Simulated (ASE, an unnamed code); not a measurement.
# A ladder of settings on random fluorite-type alloy of CaF2 and CdF2 (96 atoms)

One fixed geometry of random fluorite-type alloy of CaF2 and CdF2 (96 atoms) is solved on a ladder of settings. A setting counts as converged where the r.m.s. difference of forces stays under 1 % of the r.m.s. force.

Calculated with the unnamed code; Kohn-Sham DFT, PBE, PAW (set soft_2), plane waves.

Most raw output is cut from this account.

**1. The structure**

The cell holds 96 atoms: 12 Ca, 64 F and 20 Cd. Cell: a = 10.835 Å, b = 10.835 Å, c = 10.835 Å, α = 90.0°, β = 90.0°, γ = 90.0°. It derives from CaF2 (fluorite-type) and CdF2, repeated 2×2×2. Fluorite-type CaF2, 2 x 2 x 2 conventional cells, 20 of 32 Ca sites given to Cd at random (x = 0.625), lattice by Vegard's rule (a = 5.417 Å); every coordinate displaced by a Gaussian of 0.09 Å.

What the set-up can't give: The host structure and its lattice constant were typed by rule, without a check against the phase diagram. Sampling is at Γ alone, for a cell whose shortest periodic width is 11 Å.

**2. Plane-wave single point**

This run is the reference for what follows, at a cutoff of 420 eV.

File input.yaml:

```yaml
crystal:
  lattice:
    - [10.8348, 0.0, 0.0]
    - [0.0, 10.8348, 0.0]
    - [0.0, 0.0, 10.8348]
  atoms:
    - { symbol: Ca, position: [0.99782, 0.99576, 0.99432] }
    - { symbol: F, position: [0.12146, 0.12204, 0.12146] }
    - { symbol: F, position: [0.36887, 0.37628, 0.37204] }
    - { symbol: Cd, position: [0.99101, 0.24029, 0.23872] }
    - { symbol: F, position: [0.14026, 0.37775, 0.38031] }
    - { symbol: F, position: [0.36469, 0.1243, 0.1468] }
    - { symbol: Ca, position: [0.25046, 0.00271, 0.24392] }
    - { symbol: F, position: [0.39048, 0.12812, 0.36241] }
    - { symbol: F, position: [0.1203, 0.38624, 0.12994] }
    - { symbol: Ca, position: [0.25602, 0.24724, 0.98736] }
    - { symbol: F, position: [0.36764, 0.36022, 0.12773] }
    - { symbol: F, position: [0.11477, 0.11485, 0.37954] }
    - { symbol: Cd, position: [0.0058, 0.01061, 0.50084] }
    - { symbol: F, position: [0.13189, 0.12792, 0.6275] }
    - { symbol: F, position: [0.36178, 0.36516, 0.88162] }
    - { symbol: Cd, position: [0.00691, 0.24077, 0.76366] }
    - { symbol: F, position: [0.11571, 0.36646, 0.87479] }
    - { symbol: F, position: [0.37135, 0.11471, 0.62486] }
    - { symbol: Ca, position: [0.24949, 0.01209, 0.75578] }
    - { symbol: F, position: [0.37978, 0.11984, 0.87974] }
    - { symbol: F, position: [0.13232, 0.37534, 0.62427] }
    - { symbol: Cd, position: [0.24365, 0.25468, 0.50405] }
    - { symbol: F, position: [0.36787, 0.37835, 0.62572] }
    - { symbol: F, position: [0.12787, 0.11568, 0.88748] }
    - { symbol: Cd, position: [0.99983, 0.50107, 0.99977] }
    - { symbol: F, position: [0.13431, 0.62656, 0.12432] }
    - { symbol: F, position: [0.36596, 0.87569, 0.38027] }
    - { symbol: Ca, position: [0.00976, 0.74146, 0.26114] }
    - { symbol: F, position: [0.12275, 0.87317, 0.35761] }
    - { symbol: F, position: [0.36543, 0.6116, 0.12313] }
    - { symbol: Cd, position: [0.24467, 0.50503, 0.24592] }
    - { symbol: F, position: [0.36749, 0.6288, 0.37721] }
    - { symbol: F, position: [0.12422, 0.88938, 0.11373] }
    - { symbol: Cd, position: [0.25773, 0.757, 0.99985] }
    - { symbol: F, position: [0.36842, 0.86652, 0.11466] }
    - { symbol: F, position: [0.11483, 0.64801, 0.36893] }
    - { symbol: Cd, position: [0.00285, 0.4925, 0.49122] }
    - { symbol: F, position: [0.13211, 0.62356, 0.61962] }
    - { symbol: F, position: [0.37563, 0.85947, 0.88018] }
    - { symbol: Cd, position: [0.99787, 0.74319, 0.75959] }
    - { symbol: F, position: [0.13083, 0.87738, 0.86087] }
    - { symbol: F, position: [0.38585, 0.63724, 0.61778] }
    - { symbol: Cd, position: [0.24977, 0.50075, 0.74193] }
    - { symbol: F, position: [0.37553, 0.63615, 0.87017] }
    - { symbol: F, position: [0.13796, 0.88341, 0.62395] }
    - { symbol: Cd, position: [0.25378, 0.75575, 0.49459] }
    - { symbol: F, position: [0.37228, 0.88188, 0.63627] }
    - { symbol: F, position: [0.11464, 0.613, 0.87494] }
    - { symbol: Cd, position: [0.49669, 0.00661, 0.99868] }
    - { symbol: F, position: [0.62035, 0.12589, 0.1276] }
    - { symbol: F, position: [0.8714, 0.39795, 0.36866] }
    - { symbol: Ca, position: [0.49964, 0.24055, 0.2528] }
    - { symbol: F, position: [0.62087, 0.36882, 0.37544] }
    - { symbol: F, position: [0.87636, 0.12554, 0.13098] }
    - { symbol: Cd, position: [0.74386, 0.99807, 0.24209] }
    - { symbol: F, position: [0.8602, 0.12214, 0.37716] }
    - { symbol: F, position: [0.63181, 0.37304, 0.12572] }
    - { symbol: Cd, position: [0.74971, 0.23649, 0.99845] }
    - { symbol: F, position: [0.87485, 0.36173, 0.11663] }
    - { symbol: F, position: [0.61232, 0.12313, 0.36811] }
    - { symbol: Cd, position: [0.49616, 0.99811, 0.50351] }
    - { symbol: F, position: [0.61596, 0.10332, 0.63742] }
    - { symbol: F, position: [0.87812, 0.36112, 0.89018] }
    - { symbol: Ca, position: [0.50776, 0.23952, 0.7341] }
    - { symbol: F, position: [0.63764, 0.36718, 0.87617] }
    - { symbol: F, position: [0.87736, 0.12511, 0.62401] }
    - { symbol: Cd, position: [0.747, 0.99729, 0.74833] }
    - { symbol: F, position: [0.87415, 0.13204, 0.87108] }
    - { symbol: F, position: [0.61038, 0.3649, 0.63058] }
    - { symbol: Ca, position: [0.74846, 0.26027, 0.48442] }
    - { symbol: F, position: [0.88719, 0.35922, 0.62495] }
    - { symbol: F, position: [0.62557, 0.12223, 0.86553] }
    - { symbol: Cd, position: [0.50324, 0.50059, 0.99202] }
    - { symbol: F, position: [0.62597, 0.6087, 0.14392] }
    - { symbol: F, position: [0.86587, 0.86132, 0.37675] }
    - { symbol: Ca, position: [0.50158, 0.74964, 0.24235] }
    - { symbol: F, position: [0.64169, 0.88365, 0.38459] }
    - { symbol: F, position: [0.86688, 0.62231, 0.13268] }
    [... 12 atom lines left out ...]
    - { symbol: Ca, position: [0.75948, 0.50501, 0.75306] }
    - { symbol: F, position: [0.86931, 0.62684, 0.88035] }
    - { symbol: F, position: [0.62566, 0.88562, 0.61244] }
    - { symbol: Ca, position: [0.75457, 0.7508, 0.49059] }
    - { symbol: F, position: [0.87036, 0.87526, 0.62238] }
    - { symbol: F, position: [0.62962, 0.61923, 0.87473] }
kpoints:
  mp_grid: { grid: [1, 1, 1] }
hamiltonian:
  xc: pbe
scf:
  occupations: { method: fixed }
output:
  forces: true
  stress: true
  populations: true
  dos:
    method: { smearing: { sigma: 0.1 } }
    de: 0.1
    projected: { site_lists: { Ca: [Ca], Cd: [Cd], F: [F] } }
  eigenvalues: true
  bader: true
  write_density: true
  write_potential: true
  volumetric_format: npy
  elf: true
```

Command:

```bash
$ dft run input.yaml --threads 8 --pin off --max-ram 15872MiB --backend cpu --events-out ev --progress --plain --runs-dir out
```

It took 92 s on 8 threads of Arm Neoverse V1, shared host; peak memory 2.1 GiB; 12 min of CPU time.

The run gave:

| Item | Value |
| --- | --- |
| free energy | -238712.0692 eV |
| free energy per atom | -2486.5841 eV/atom |
| SCF cycles | 9 |
| pressure | 7.133 GPa |
| r.m.s. force component | 0.8303 eV/Å |
| longest force | 4.333 eV/Å |
| Fermi energy | 5.831 eV |
| gap (highest filled to lowest empty level) | 3.284 eV |
| spilling of the projection | 0.005462 |

The r.m.s. force component of 0.83 eV/Å and the pressure of 7.1 GPa set the scale for the differences below.

**3. Support functions medium**

The cell is solved in localised support functions. Besides, the program derives a nominal cutoff of 631 eV for this run, against the reference's 420.

This step: Kohn-Sham DFT, PBE, PAW (set soft_2), localised support functions (medium) (unnamed code).

input.yaml, the sections that differ from step 2:

```yaml
scf:
  occupations: { method: fixed }
  eigensolver: { kind: { support_functions: { accuracy: medium } } }
  max_iter: 150
output:
  forces: true
  stress: true
  populations: true
  dos:
    method: { smearing: { sigma: 0.1 } }
    de: 0.1
    projected: { site_lists: { Ca: [Ca], Cd: [Cd], F: [F] } }
  eigenvalues: true
# crystal, kpoints, hamiltonian: as in step 2
```

The job ended after 2.5 min (8 threads; peak memory 5 GiB).

The program notes that the band table was not solved further than the SCF left it and it switched symmetry off.

Keys that differ from the reference: support_functions.accuracy = "medium" and scf.max_iter = 150.

Forces differ from the reference by 0.76 meV/Å r.m.s., 0.092 % of their size, well within a tolerance of 1 %; the energy by -6.2 meV/atom. It took 2.5 min and 13 cycles; the reference's time can't be set against it, since the two runs asked for unlike analyses.

**4. Cutoff 600 eV**

The basis is enlarged, to see how much basis error the reference still holds. It goes from 420 to 600 eV.

This step: Kohn-Sham DFT, PBE, PAW (set soft_2), plane waves (unnamed code).

input.yaml, as its differences from that of step 3:

```diff
@@ -13,4 +13,2 @@
   occupations: { method: fixed }
-  eigensolver: { kind: { support_functions: { accuracy: medium } } }
-  max_iter: 150
 output:
@@ -24 +22,3 @@
   eigenvalues: true
+basis:
+  ecutwfc: "600 eV"
```

It took 32 s on 8 threads; peak memory 3.3 GiB.

Forces differ from the reference by 0.58 meV/Å r.m.s., 0.070 % of their size, well within a tolerance of 1 %; the energy by -4.3 meV/atom.

**5. Cutoff 350 eV**

The basis is cut, and this run measures the price in accuracy. It goes from 420 to 350 eV.

input.yaml, as its differences from that of step 4:

```diff
@@ -16,3 +16,3 @@
   stress: true
-  populations: true
+  populations: intrinsic
   dos:
@@ -23,2 +23,2 @@
 basis:
-  ecutwfc: "600 eV"
+  ecutwfc: "350 eV"
```

It took 16 s on 8 threads; peak memory 1.8 GiB; 2 min of CPU time.

The program notes that the cutoff lies under the one recommended for these potentials.

Forces differ from the reference by 6.2 meV/Å r.m.s., 0.75 % of their size, within a tolerance of 1 %; the energy by +74 meV/atom and the pressure by -0.027 GPa.

**6. Norm-conserving potentials (1320 eV)**

The potentials are swapped, which tests an error that a higher cutoff doesn't remove. Both sets freeze the same number of core electrons. Besides, the cutoff goes from 420 to 1320 eV.

This step: Kohn-Sham DFT, PBE, norm-conserving pseudopotentials, plane waves (unnamed code).

input.yaml, the sections that differ from step 5:

```yaml
hamiltonian:
  xc: pbe
  pseudopotentials: { kind: nc }
output:
  forces: true
  stress: true
  populations: true
  dos:
    method: { smearing: { sigma: 0.15 } }
    de: 0.1
    projected: { site_lists: { Ca: [Ca], Cd: [Cd], F: [F] } }
  eigenvalues: true
# crystal, kpoints, scf: as in step 5
# basis: removed
```

Elapsed: 1.9 min, on 8 threads; peak memory 8.6 GiB; 15 min of CPU time.

Forces differ from the reference by 3.2 meV/Å r.m.s., 0.39 % of their size; the pressure by -0.044 GPa and the gap by -0.0092 eV.

**7. A changed input**

A doubtful change is made on purpose, to see how the program answers.

This step: Kohn-Sham DFT, PBE, PAW (set soft_2), plane waves (unnamed code).

input.yaml, the sections that differ from step 6:

```yaml
hamiltonian:
  xc: pbe
scf:
  occupations: { method: fixed }
  max_iter: 80
output:
  forces: true
magnetization:
  spin_polarized: 2.5
# crystal, kpoints: as in step 6
```

It took 0.02 s on 8 threads; peak memory 0.15 GiB.

The run ended with an error.

The program's message: “Error: YAML parse error: error: line 113 column 19: invalid boolean (strict mode expects true/false)”

The fault in the input: a value that the key doesn't take (magnetization.spin_polarized = 2.5). The fix is to take out magnetization.spin_polarized.

**8. Other settings**

Changed here: hamiltonian.pseudopotentials.accuracy = "standard" and hamiltonian.pseudopotentials.kind = "nc".

This step: Kohn-Sham DFT, PBE, norm-conserving pseudopotentials, plane waves (unnamed code).

input.yaml, the sections that differ from step 7:

```yaml
hamiltonian:
  xc: pbe
  pseudopotentials: { kind: nc, accuracy: standard }
scf:
  occupations: { method: fixed }
output:
  forces: true
  stress: true
  populations: true
  dos:
    method: { smearing: { sigma: 0.1 } }
    de: 0.1
    projected: { site_lists: { Ca: [Ca], Cd: [Cd], F: [F] } }
  eigenvalues: true
# crystal, kpoints: as in step 7
# magnetization: removed
```

The job ended after 2 min (8 threads; peak memory 9 GiB).

Forces differ from the reference by 4.8 meV/Å r.m.s., 0.58 % of their size; the pressure by -0.23 GPa and the gap by +0.017 eV.

**9. All settings compared**

Differences are against the plane-wave reference (Kohn-Sham DFT, PBE, PAW (set soft_2), plane waves), whose r.m.s. force component is 0.830 eV/Å. Energies are set beside the reference only for runs with its functional, potentials and electron count. The program adds a Pulay correction for the finite basis to its stress, so pressure follows the cutoff otherwise than in a code without one. Times are for 8 threads of Arm Neoverse V1, shared host. The reference's time includes Bader charges, ELF and grids, which some other runs skip.

| run | Δ force, r.m.s. (meV/Å) | share of r.m.s. force (%) | Δ energy (meV/atom) | Δ pressure (GPa) | Δ gap (eV) | cycles | time | host memory (GiB) |
| --- | --- | --- | --- | --- | --- | --- | --- | --- |
| reference | - | - | - | - | - | 9 | 92 s | 2.1 |
| support functions medium | 0.763 | 0.0919 | -6.18 | -0.0055 | -3.0e-4 | 13 | 2.5 min | 5.0 |
| cutoff 600 eV | 0.585 | 0.0705 | -4.34 | -0.0013 | 2.0e-4 | 9 | 32 s | 3.3 |
| cutoff 350 eV | 6.20 | 0.747 | 73.6 | -0.0274 | 0.0011 | 9 | 16 s | 1.8 |
| norm-conserving potentials (1320 eV) | 3.22 | 0.388 | - | -0.0438 | -0.0092 | 13 | 1.9 min | 8.6 |
| hamiltonian.pseudopotentials.accuracy = "standard" and hamiltonian.pseudopotentials.kind = "nc" | 4.79 | 0.576 | - | -0.229 | 0.0168 | 12 | 2 min | 9.0 |

**10. What the reference run shows**

With the settings judged, the reference run is read for its physics.

Length of the force by element:

| element | coordination | atoms | mean length of the force (eV/Å) | spread | least | most |
| --- | --- | --- | --- | --- | --- | --- |
| Ca | all | 12 | 1.73 | 0.958 | 0.413 | 4.33 |
| Cd | all | 20 | 1.35 | 0.49 | 0.842 | 2.40 |
| F | all | 64 | 1.12 | 0.678 | 0.210 | 3.97 |

Löwdin charges by element (they lack the spilled electrons, 0.055 e an atom on average):

| element | coordination | atoms | mean charge (e) | spread | least | most |
| --- | --- | --- | --- | --- | --- | --- |
| Ca | all | 12 | 1.74 | 0.0028 | 1.73 | 1.74 |
| Cd | all | 20 | 1.55 | 0.0057 | 1.54 | 1.57 |
| F | all | 64 | -0.728 | 0.0152 | -0.767 | -0.701 |

Charge against the make-up of the first shell:

```csv
Cd neighbours of F,atoms,mean charge (e)
0,1,-0.767
1,8,-0.751
2,20,-0.737
3,28,-0.719
4,7,-0.705
```

Bader charges by element:

```csv
element,coordination,atoms,mean Bader charge (e),spread,least,most
Ca,all,12,1.65,0.0124,1.63,1.67
Cd,all,20,1.47,0.0051,1.46,1.48
F,all,64,-0.769,0.0198,-0.818,-0.735
```

Density of states as counts of states in windows of 1 eV (from the Fermi level), total and the larger projections:

```csv
from (eV),to (eV),total,F p,Cd d
-10,-7,0.0,0.0,0.0
-7,-6,12.9,2.9,9.9
-6,-5,134.8,21.2,112.4
-5,-4,60.4,10.1,48.6
-4,-3,58.1,46.9,5.6
-3,-2,112.5,100.5,7.7
-2,-1,116.4,105.4,8.2
-1,0,87.3,79.8,6.6
0,1,1.5,1.5,0.1
1,3,0.0,0.0,0.0
3,4,2.0,0.1,0.0
4,5,4.3,0.8,0.0
```

With fixed occupations the program's Fermi level is the highest filled level; weight inside the gap is the broadening of levels at its edges.

Between -26 and -10 eV lie 200 more states.

The stored curve holds about 784 of the 968 electrons; the rest, give or take the few that broadening carries across the Fermi level, lie in deeper levels below its range.

The levels nearest the highest filled one (over half full), pooled over k-points and spins:

| level less the highest filled one (eV) | occupation |
| --- | --- |
| -0.310 | 2 |
| -0.254 | 2 |
| -0.220 | 2 |
| -0.184 | 2 |
| -0.0892 | 2 |
| 0 | 2 |
| 3.28 | 0 |
| 4.57 | 0 |
| 4.79 | 0 |
| 5.05 | 0 |
| 5.25 | 0 |
| 5.51 | 0 |

Valence density in the ac plane at fractional y = 0.003, with atoms of Ca and Cd within 0.2 Å of it. It is the smooth field of the valence electrons, not physical close to the nuclei.

Ten steps, logarithmic in the rise over the least value, from '0' (0 e/Å³) to '9' (21 e/Å³), each cell a mean:
```
753100000000268974100000000256
431000000000135542000000000124
100000000000011110000000000001
000001122100000000001222100000
000002565310000000013676410000
000013677520000000015899620000
000002566410000000014798520000
000001233110000000112455210000
000000000001000001111111000000
221000000000112321110000000012
763100000000257763100000000146
985200000000379984100000000269
985100000000268873100000000258
542100000000134531000000000124
111000000000001100000000000001
000000111000000000001121100000
000001454310000000013565310000
000003677520000000015898520000
000003676520000000015898520000
000001344210000000013565310000
000000011000000000001111100000
110000000000012211000000000001
542000000000147752000000000134
763100000000379984100000000256
```
Columns run along a (10.8 Å), rows up along c (10.8 Å). Atoms in or near the plane, at fractional coordinates: Ca at (0.00, 0.99), Ca at (0.25, 0.24), Cd at (0.01, 0.50), Ca at (0.25, 0.76), Cd at (0.50, 0.00), Cd at (0.74, 0.24), Cd at (0.50, 0.50), Cd at (0.75, 0.75).

[end of part 1 of 2]

[Logs are printed without paths, hosts, clocks, repeated set-up lines and the standing remarks that a program may print on its own settings, such as how far it seeks lower states.]

[Hosts, paths, dates, database ids (printed as entryN), source tags and the programs' standing remarks are cut or masked in the printed files.]
